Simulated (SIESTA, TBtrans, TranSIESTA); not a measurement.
# Green-function transport: Al chain with one bond drawn out by 0.3 Å, first of a series, part 3 of 5

How does the conductance change along a series of junctions, the first being Al chain with one bond drawn out by 0.3 Å? The current runs along the third cell vector; the first and last atoms are layers of the leads.

SIESTA 5.4.2, TranSIESTA 5.4.2 and TBtrans 5.4.2; PBE, numerical atomic orbitals (DZP), PseudoDojo norm-conserving files converted to PSML; Green functions with half-infinite leads (the session's first sound run).

So far, conductance (G₀): step 4 (transmission at zero bias, case stretch 0.3 Å) 1.89. Also open channels of the lead: step 4 2.00.

## (6) Transmission and current under bias, case stretch 0.3 Å

This step: PBE, numerical atomic orbitals (DZP), PseudoDojo norm-conserving files converted to PSML; open system by non-equilibrium Green functions (TBtrans 5.4.2).

The transmission is formed anew from the Hamiltonian under bias, and the current is its integral weighted by the difference of the leads' Fermi functions.

The input, TBT.fdf:

```
TS.Voltage 0.5 eV
%block TBT.k
  1 0 0 0.0
  0 1 0 0.0
  0 0 1 0.0
%endblock TBT.k
%block TBT.Contour.line
  from -2.0125 eV to 2.0125 eV
  delta 0.025 eV
  method mid-rule
%endblock TBT.Contour.line
TBT.T.Bulk true
TBT.DOS.Gf true
TBT.T.Eig 3
TBT.Elecs.Eta 0.0001 eV
TBT.DOS.A true
TBT.Current.Orb true
%include DEV.fdf
```

On the command line:

```console
OMP_NUM_THREADS=1 mpirun -n 4 tbtrans TBT.fdf > s0.tbt0.5.out
```

What it wrote:

```text
[set-up: chosen lines alone; mixer, timer, moment and ruler lines and repeats of a warning are left out throughout]
                           *  WELCOME TO TBtrans  *
reinit: Reading from file TBT.fdf
reinit: System Label: DEV
tbt: Number of transport k-points = 1
tbt: Electronic temperature (reference)             =  300.0000 K
tbt: Voltage                                        =    0.5000 Volts
tbt:           >> Electrodes <<
tbt: >> Left
tbt:   Chemical shift                               =    0.250000 eV
tbt:   Electronic temperature                       =  300.000000 K
tbt:   Electrode self-energy imaginary Eta          =  0.1000E-03 eV
tbt: >> Right
tbt:   Chemical shift                               =   -0.250000 eV
tbt:   Electronic temperature                       =  300.000000 K
tbt:   Electrode self-energy imaginary Eta          =  0.1000E-03 eV
ts:              >> TBtrans contour <<
 Left principal cell is perfect!
 Right principal cell is perfect!
Region (4): [A]-device
  [ 5 -- 8 ]
  [ 1 -- 4 ]
  [ 5 -- 8 ]
  [ 9 -- 12 ]
  [ 5 -- 8 ]
Region (2): [TRI] device region
tbt: [memory] sum of electrode and sparse: 660.016 kB
tbt: Estimated file size of DEV.TBT.nc: 1.776 MB
[...]
Currents (ensure entire Fermi function window):
Left -> Right, V [V] / I [A]: 0.500000     V / 0.196398E-04 A
Left -> Right, V [V] / P [W]: 0.500000     V / -.335572E-05 W
```

Wall time 1.2 s (4 MPI ranks of Arm Neoverse V2, shared host); peak memory 0.19 GiB.

Numbers from this step:

* transmission at the Fermi level: 1.340
* current: 3.93e-5 A, both spins

One spin; bias 0.5 V; set to 0 where a lead has no channel. The transmission by energy, zero at the mean Fermi level:

```csv
energy (eV),transmission
-2.000,0.994
-1.800,0.983
-1.600,0.865
-1.400,0
-1.200,0
-1.000,0
-0.800,0
-0.600,0
-0.400,0
-0.200,0
0.000,1.34
0.200,1.51
0.400,1.61
0.600,1.69
0.800,1.75
1.000,1.81
1.200,2.29
1.400,2.59
1.600,2.70
1.800,2.75
2.000,2.78
```

The current is 39.3 μA for both spins, so I/V is 1.01 G0. TBtrans prints one spin, half of that.

## (7) Self-consistent junction, 0 V, case stretch 0.7 Å

This step: PBE, numerical atomic orbitals (DZP), PseudoDojo norm-conserving files converted to PSML; open system by non-equilibrium Green functions (TranSIESTA 5.4.2).

Changed here: stretch 0.7 Å.

The input, DEV.fdf:

```
SystemLabel DEV
NumberOfAtoms 12
NumberOfSpecies 1
%block ChemicalSpeciesLabel
  1 13 Al
%endblock ChemicalSpeciesLabel
LatticeConstant 1.0 Ang
%block LatticeVectors
  9.000000 0.000000 0.000000
  0.000000 9.000000 0.000000
  0.000000 0.000000 29.500000
%endblock LatticeVectors
AtomicCoordinatesFormat Ang
%block AtomicCoordinatesAndAtomicSpecies
  4.500000 4.500000 1.200000 1
  4.500000 4.500000 3.600000 1
  4.500000 4.500000 6.000000 1
  4.500000 4.500000 8.400000 1
  4.500000 4.500000 10.800000 1
  4.500000 4.500000 13.200000 1
  4.500000 4.500000 16.300000 1
  4.500000 4.500000 18.700000 1
  4.500000 4.500000 21.100000 1
  4.500000 4.500000 23.500000 1
  4.500000 4.500000 25.900000 1
  4.500000 4.500000 28.300000 1
%endblock AtomicCoordinatesAndAtomicSpecies
XC.Functional GGA
XC.Authors PBE
PAO.BasisSize DZP
PAO.EnergyShift 0.01 Ry
PAO.SplitNorm 0.15
Mesh.Cutoff 250 Ry
ElectronicTemperature 300 K
Spin non-polarized
MaxSCFIterations 200
SCF.MustConverge true
SCF.DM.Tolerance 0.002
SCF.H.Tolerance 0.03 eV
TS.SCF.DM.Tolerance 0.0001
TS.SCF.H.Tolerance 2.205e-04 Ry
SCF.Mixer.Method Pulay
SCF.Mixer.Weight 0.1
SCF.Mixer.History 10
WriteMullikenPop 1
%block kgrid.MonkhorstPack
  1 0 0 0.0
  0 1 0 0.0
  0 0 6 0.0
%endblock kgrid.MonkhorstPack
%block TS.Elecs
  Left
  Right
%endblock TS.Elecs
%block TS.Elec.Left
  HS ELEC.TSHS
  DM-init bulk
  chemical-potential Left
  semi-inf-direction -A3
  electrode-position 1
  bulk true
  Eta 0.0001 eV
  Out-of-core true
  tbt.Out-of-core false
%endblock TS.Elec.Left
%block TS.Elec.Right
  HS ELEC.TSHS
  DM-init bulk
  chemical-potential Right
  semi-inf-direction +A3
  electrode-position end -1
  bulk true
  Eta 0.0001 eV
  Out-of-core true
  tbt.Out-of-core false
%endblock TS.Elec.Right
%block TS.ChemPots
  Left
  Right
%endblock TS.ChemPots
%block TS.ChemPot.Left
  mu V/2
  contour.eq
    begin
      C-Left
      T-Left
    end
%endblock TS.ChemPot.Left
%block TS.Contour.C-Left
  part circle
  from -30.0 eV + V/2 to -10 kT + V/2
  points 25
  method g-legendre
%endblock TS.Contour.C-Left
%block TS.Contour.T-Left
  part tail
  from prev to inf
  points 10
  method g-fermi
%endblock TS.Contour.T-Left
%block TS.ChemPot.Right
  mu -V/2
  contour.eq
    begin
      C-Right
      T-Right
    end
%endblock TS.ChemPot.Right
%block TS.Contour.C-Right
  part circle
  from -30.0 eV - V/2 to -10 kT - V/2
  points 25
  method g-legendre
%endblock TS.Contour.C-Right
%block TS.Contour.T-Right
  part tail
  from prev to inf
  points 10
  method g-fermi
%endblock TS.Contour.T-Right
TS.Elecs.Neglect.Principal true
TS.Contours.Eq.Pole 2.5 eV
%block TS.Contours.nEq
  neq
%endblock TS.Contours.nEq
%block TS.Contour.nEq.neq
  part line
  from -|V|/2 - 5 kT to |V|/2 + 5 kT
  delta 0.02 eV
  method mid-rule
%endblock TS.Contour.nEq.neq
SaveElectrostaticPotential true
DM.UseSaveDM true
SolutionMethod transiesta
TS.Voltage 0 eV
TS.SCF.dQ.Converge false
TS.Contours.nEq.Eta 0.005 eV
```

On the command line:

```console
OMP_NUM_THREADS=1 mpirun -n 4 siesta DEV.fdf > s1.scf0.out
```

What it wrote:

```text
[...]
initatomlists: Number of atoms, orbitals, and projectors:     12   156   216
siesta: k-grid: Number of k-points = 4
ts: Voltage                                         =    0.0000 Volts
Attempting to read DM, EDM from TSDE file... Failed...
Attempting to read DM from file... Failed...
InitMesh: MESH = 90 x 90 x 288 = 2332800
[...]
iscf     Eharris(eV)        E_KS(eV)     FreeEng(eV)     dDmax    Ef(eV) dHmax(eV)
[...]
ts-scf:   10     -975.461415     -975.805906     -975.805906  0.006063 -4.013693  0.003558
[...]
ts-q:    10.642    10.712     1.324    10.712     1.324  0.216E-02
ts-scf:   13     -975.812032     -975.809601     -975.809601  0.000050 -4.013693  0.002071
[...]
SCF Convergence by DM+H criterion
max |DM_out - DM_in|         :     0.0000504609
max |H_out - H_in|      (eV) :     0.0020707613
     Q(TS) - Q(dev)          :     0.0021574822
SCF cycle converged after 13 iterations
Total charge                  [Q]  :     36.00216
Excess charge                [dQ]  :  2.15748E-03
siesta:         Total =    -730.003379
siesta:         Fermi =      -4.013693
dhscf: Vacuum level (max, mean) =   -0.086232   -0.135231 eV
Job completed
```

The job ended after 20 s (4 MPI ranks; peak memory 1 GiB).

Numbers from this step:

```yaml
excess_charge_of_the_open_region: 0.00216 e
```

The open region is not held to a fixed charge; it ends 0.0022 electron over neutrality, which is small. The largest force on an atom between the electrode layers and over 3 Å from them is 2.0 eV/Å, so this geometry lies well off its minimum at this level.

## (8) Transmission at zero bias, case stretch 0.7 Å

This step: PBE, numerical atomic orbitals (DZP), PseudoDojo norm-conserving files converted to PSML; open system by non-equilibrium Green functions (TBtrans 5.4.2).

TBT.fdf: that of step 6 with these lines changed.

```diff
@@ -1,2 +1,2 @@
-TS.Voltage 0.5 eV
+TS.Voltage 0 eV
 %block TBT.k
```

On the command line:

```console
OMP_NUM_THREADS=1 mpirun -n 4 tbtrans TBT.fdf > s1.tbt0.out
```

What it wrote:

```text
[set-up: chosen lines alone; mixer, timer, moment and ruler lines and repeats of a warning are left out throughout]
                           *  WELCOME TO TBtrans  *
reinit: Reading from file TBT.fdf
reinit: System Label: DEV
tbt: Number of transport k-points = 1
tbt: Electronic temperature (reference)             =  300.0000 K
tbt: No applied bias
tbt:           >> Electrodes <<
tbt: >> Left
tbt:   Chemical shift                               =    0.000000 eV
tbt:   Electronic temperature                       =  300.000000 K
[...]
tbt:   Chemical shift                               =    0.000000 eV
tbt:   Electronic temperature                       =  300.000000 K
tbt:   Electrode self-energy imaginary Eta          =  0.1000E-03 eV
ts:              >> TBtrans contour <<
 Left principal cell is perfect!
 Right principal cell is perfect!
Region (4): [A]-device
  [ 5 -- 8 ]
  [ 1 -- 4 ]
  [ 5 -- 7 ]
  [ 9 -- 12 ]
  [ 6 -- 8 ]
Region (2): [TRI] device region
tbt: [memory] sum of electrode and sparse: 625.641 kB
tbt: Estimated file size of DEV.TBT.nc: 1.677 MB
[...]
Currents (ensure entire Fermi function window):
Left -> Right, V [V] / I [A]:  0.00000     V /  0.00000     A
Left -> Right, V [V] / P [W]:  0.00000     V /  0.00000     W
```

Elapsed: 1.2 s, on 4 MPI ranks; peak memory 0.19 GiB.

The conductance is 1.41 G0, 25 % under that of the case stretch 0.3 Å. The largest eigenchannels at the Fermi level pass 0.71 and 0.71.

## (9) Self-consistent junction under bias, case stretch 0.7 Å, bias 0.5 V

This step: PBE, numerical atomic orbitals (DZP), PseudoDojo norm-conserving files converted to PSML; open system by non-equilibrium Green functions (TranSIESTA 5.4.2).

At this level the bias starts from its own zero-bias density: 0.5 V.

DEV.fdf: that of step 7 with these lines changed.

```diff
@@ -35,3 +35,3 @@
 Spin non-polarized
-MaxSCFIterations 200
+MaxSCFIterations 120
 SCF.MustConverge true
@@ -40,6 +40,6 @@
 TS.SCF.DM.Tolerance 0.0001
-TS.SCF.H.Tolerance 2.205e-04 Ry
+TS.SCF.H.Tolerance 3.675e-04 Ry
 SCF.Mixer.Method Pulay
 SCF.Mixer.Weight 0.1
-SCF.Mixer.History 10
+SCF.Mixer.History 4
 WriteMullikenPop 1
@@ -134,3 +134,3 @@
 SolutionMethod transiesta
-TS.Voltage 0 eV
+TS.Voltage 0.5 eV
 TS.SCF.dQ.Converge false
```

On the command line:

```console
OMP_NUM_THREADS=1 mpirun -n 4 siesta DEV.fdf > s1.scf0.5.out
```

What it wrote:

```text
[...]
initatomlists: Number of atoms, orbitals, and projectors:     12   156   216
siesta: k-grid: Number of k-points = 4
ts: Voltage                                         =    0.5000 Volts
Attempting to read DM, EDM from TSDE file... Succeeded...
InitMesh: MESH = 90 x 90 x 288 = 2332800
[...]
iscf     Eharris(eV)        E_KS(eV)     FreeEng(eV)     dDmax    Ef(eV) dHmax(eV)
[...]
ts-scf:   15     -975.899030     -975.902578     -975.902578  0.000285 -4.013693  0.002744
ts-q:    10.822    10.712     1.095    10.712     1.324 -0.460E-01
[...]
ts-q:    10.822    10.712     1.095    10.712     1.324 -0.463E-01
ts-scf:   18     -975.900164     -975.900048     -975.900048  0.000023 -4.013693  0.001058
[...]
SCF Convergence by DM+H criterion
max |DM_out - DM_in|         :     0.0000227566
max |H_out - H_in|      (eV) :     0.0010581440
     Q(TS) - Q(dev)          :    -0.0463374981
SCF cycle converged after 18 iterations
Total charge                  [Q]  :     35.95366
Excess charge                [dQ]  : -4.63375E-02
siesta:         Total =    -730.093825
siesta:         Fermi =      -4.013693
dhscf: Vacuum level (max, mean) =    0.157857   -0.222316 eV
Job completed
```

Run time: 15 s. Hardware: 4 MPI ranks; peak memory 1 GiB.

The open region is not held to a fixed charge; it ends 0.046 electron under neutrality, which can shift levels. The potential overshoots the leads' levels inside the junction.

## (10) Transmission and current under bias, case stretch 0.7 Å, bias 0.5 V

This step: PBE, numerical atomic orbitals (DZP), PseudoDojo norm-conserving files converted to PSML; open system by non-equilibrium Green functions (TBtrans 5.4.2).

TBT.fdf: that of step 8 with these lines changed.

```diff
@@ -1,2 +1,2 @@
-TS.Voltage 0 eV
+TS.Voltage 0.5 eV
 %block TBT.k
```

On the command line:

```console
OMP_NUM_THREADS=1 mpirun -n 4 tbtrans TBT.fdf > s1.tbt0.5.out
```

What it wrote:

```text
[set-up: chosen lines alone; mixer, timer, moment and ruler lines and repeats of a warning are left out throughout]
                           *  WELCOME TO TBtrans  *
reinit: Reading from file TBT.fdf
reinit: System Label: DEV
tbt: Number of transport k-points = 1
tbt: Electronic temperature (reference)             =  300.0000 K
tbt: Voltage                                        =    0.5000 Volts
tbt:           >> Electrodes <<
tbt: >> Left
tbt:   Chemical shift                               =    0.250000 eV
tbt:   Electronic temperature                       =  300.000000 K
[...]
tbt:   Chemical shift                               =   -0.250000 eV
tbt:   Electronic temperature                       =  300.000000 K
tbt:   Electrode self-energy imaginary Eta          =  0.1000E-03 eV
ts:              >> TBtrans contour <<
 Left principal cell is perfect!
 Right principal cell is perfect!
Region (4): [A]-device
  [ 5 -- 8 ]
  [ 1 -- 4 ]
  [ 5 -- 7 ]
  [ 9 -- 12 ]
  [ 6 -- 8 ]
Region (2): [TRI] device region
tbt: [memory] sum of electrode and sparse: 625.641 kB
tbt: Estimated file size of DEV.TBT.nc: 1.677 MB
[...]
Currents (ensure entire Fermi function window):
Left -> Right, V [V] / I [A]: 0.500000     V / 0.113670E-04 A
Left -> Right, V [V] / P [W]: 0.500000     V / -.194049E-05 W
```

Run time: 1.2 s. Hardware: 4 MPI ranks; peak memory 0.19 GiB.

The current is 22.7 μA for both spins, so I/V is 0.587 G0. TBtrans prints one spin, half of that. It rests on the potential of the step before, which overshoots the leads' levels, so it shares that doubt.

## (11) T(E) at 0 V, case stretch 1.2 Å

Changed here: stretch 1.2 Å. The self-consistent run for this step, of the same form as before, is left out; it ended after 29 cycles with 0.0037 electron out of balance.

TBT.fdf: that of step 10 with these lines changed.

```diff
@@ -1,2 +1,2 @@
-TS.Voltage 0.5 eV
+TS.Voltage 0 eV
 %block TBT.k
```

On the command line:

```console
OMP_NUM_THREADS=1 mpirun -n 4 tbtrans TBT.fdf > s2.tbt0.out
```

What it wrote:

```text
[set-up: chosen lines alone; mixer, timer, moment and ruler lines and repeats of a warning are left out throughout]
                           *  WELCOME TO TBtrans  *
reinit: Reading from file TBT.fdf
reinit: System Label: DEV
tbt: Number of transport k-points = 1
tbt: Electronic temperature (reference)             =  300.0000 K
tbt: No applied bias
tbt:           >> Electrodes <<
tbt: >> Left
tbt:   Chemical shift                               =    0.000000 eV
tbt:   Electronic temperature                       =  300.000000 K
[...]
tbt:   Chemical shift                               =    0.000000 eV
tbt:   Electronic temperature                       =  300.000000 K
tbt:   Electrode self-energy imaginary Eta          =  0.1000E-03 eV
ts:              >> TBtrans contour <<
 Left principal cell is perfect!
 Right principal cell is perfect!
Region (4): [A]-device
  [ 5 -- 8 ]
  [ 1 -- 4 ]
  [ 5 -- 7 ]
  [ 9 -- 12 ]
  [ 6 -- 8 ]
Region (2): [TRI] device region
tbt: [memory] sum of electrode and sparse: 623.375 kB
tbt: Estimated file size of DEV.TBT.nc: 1.664 MB
[...]
Currents (ensure entire Fermi function window):
Left -> Right, V [V] / I [A]:  0.00000     V /  0.00000     A
Left -> Right, V [V] / P [W]:  0.00000     V /  0.00000     W
```

The job ended after 1.2 s (4 MPI ranks; peak memory 0.2 GiB).

The conductance is 0.527 G0, 0.28 times that of the case stretch 0.3 Å. The largest eigenchannels at the Fermi level pass 0.27 and 0.27. By hand: Mott's formula S = −(π²k²T/3e) d ln T/dE has the factor 7.33 µV/K × eV at 300 K; T(−0.05 eV) = 0.5146 and T(+0.05 eV) = 0.5378 give a slope of 0.441 per eV and S ≈ -3.23 µV/K, against -3.59 from the full integral.

## (12) Self-consistent junction under bias, case stretch 1.2 Å, bias 0.5 V

This step: PBE, numerical atomic orbitals (DZP), PseudoDojo norm-conserving files converted to PSML; open system by non-equilibrium Green functions (TranSIESTA 5.4.2).

At this level the bias starts from its own zero-bias density: 0.5 V.

DEV.fdf: that of step 9 with these lines changed.

```diff
@@ -10,3 +10,3 @@
   0.000000 9.000000 0.000000
-  0.000000 0.000000 29.500000
+  0.000000 0.000000 30.000000
 %endblock LatticeVectors
@@ -20,8 +20,8 @@
   4.500000 4.500000 13.200000 1
-  4.500000 4.500000 16.300000 1
-  4.500000 4.500000 18.700000 1
-  4.500000 4.500000 21.100000 1
-  4.500000 4.500000 23.500000 1
-  4.500000 4.500000 25.900000 1
-  4.500000 4.500000 28.300000 1
+  4.500000 4.500000 16.800000 1
+  4.500000 4.500000 19.200000 1
+  4.500000 4.500000 21.600000 1
+  4.500000 4.500000 24.000000 1
+  4.500000 4.500000 26.400000 1
+  4.500000 4.500000 28.800000 1
 %endblock AtomicCoordinatesAndAtomicSpecies
```

On the command line:

```console
OMP_NUM_THREADS=1 mpirun -n 4 siesta DEV.fdf > s2.scf0.5.out
```

What it wrote:

```text
[...]
initatomlists: Number of atoms, orbitals, and projectors:     12   156   216
siesta: k-grid: Number of k-points = 4
ts: Voltage                                         =    0.5000 Volts
Attempting to read DM, EDM from TSDE file... Succeeded...
InitMesh: MESH = 90 x 90 x 288 = 2332800
[...]
iscf     Eharris(eV)        E_KS(eV)     FreeEng(eV)     dDmax    Ef(eV) dHmax(eV)
[...]
ts-scf:   12     -974.629578     -974.635605     -974.635605  0.000475 -4.027874  0.012108
ts-q:    10.645    10.712     1.308    10.712     1.325 -0.992E-02
[...]
ts-q:    10.645    10.712     1.308    10.712     1.325 -0.903E-02
ts-scf:   15     -974.628769     -974.630291     -974.630291  0.000085 -4.027874  0.001872
[...]
SCF Convergence by DM+H criterion
max |DM_out - DM_in|         :     0.0000845684
max |H_out - H_in|      (eV) :     0.0018715327
     Q(TS) - Q(dev)          :    -0.0090335436
SCF cycle converged after 15 iterations
Total charge                  [Q]  :     35.99097
Excess charge                [dQ]  : -9.03354E-03
siesta:         Total =    -728.824069
siesta:         Fermi =      -4.027874
dhscf: Vacuum level (max, mean) =    0.157880   -0.187681 eV
Job completed
```

It took 13 s on 4 MPI ranks; peak memory 1 GiB.

The open region is not held to a fixed charge; it ends 0.0090 electron under neutrality, which is small.

## (13) Transmission and current under bias, case stretch 1.2 Å, bias 0.5 V

This step: PBE, numerical atomic orbitals (DZP), PseudoDojo norm-conserving files converted to PSML; open system by non-equilibrium Green functions (TBtrans 5.4.2).

TBT.fdf: that of step 11 with these lines changed.

```diff
@@ -1,2 +1,2 @@
-TS.Voltage 0 eV
+TS.Voltage 0.5 eV
 %block TBT.k
```

On the command line:

```console
OMP_NUM_THREADS=1 mpirun -n 4 tbtrans TBT.fdf > s2.tbt0.5.out
```

What it wrote:

```text
[set-up: chosen lines alone; mixer, timer, moment and ruler lines and repeats of a warning are left out throughout]
                           *  WELCOME TO TBtrans  *
reinit: Reading from file TBT.fdf
reinit: System Label: DEV
tbt: Number of transport k-points = 1
tbt: Electronic temperature (reference)             =  300.0000 K
tbt: Voltage                                        =    0.5000 Volts
tbt:           >> Electrodes <<
tbt: >> Left
tbt:   Chemical shift                               =    0.250000 eV
tbt:   Electronic temperature                       =  300.000000 K
[...]
tbt:   Chemical shift                               =   -0.250000 eV
tbt:   Electronic temperature                       =  300.000000 K
tbt:   Electrode self-energy imaginary Eta          =  0.1000E-03 eV
ts:              >> TBtrans contour <<
 Left principal cell is perfect!
 Right principal cell is perfect!
Region (4): [A]-device
  [ 5 -- 8 ]
  [ 1 -- 4 ]
  [ 5 -- 7 ]
  [ 9 -- 12 ]
  [ 6 -- 8 ]
Region (2): [TRI] device region
tbt: [memory] sum of electrode and sparse: 623.375 kB
tbt: Estimated file size of DEV.TBT.nc: 1.664 MB
[...]
Currents (ensure entire Fermi function window):
Left -> Right, V [V] / I [A]: 0.500000     V / 0.666425E-05 A
Left -> Right, V [V] / P [W]: 0.500000     V / -.112577E-05 W
```

It took 1.2 s on 4 MPI ranks; peak memory 0.2 GiB.

The current is 13.3 μA for both spins, so I/V is 0.344 G0. TBtrans prints one spin, half of that.

(Part 3 of 5 ends here.)

[Logs are printed without paths, hosts, clocks, repeated set-up lines and the standing remarks that a program may print on its own settings, such as how far it seeks lower states.]

[Hosts, paths, dates, database ids (printed as entryN), source tags and the programs' standing remarks are cut or masked in the printed files.]

[The hand estimate by Mott's formula is printed only where it lies within 25 % of the full integral.]
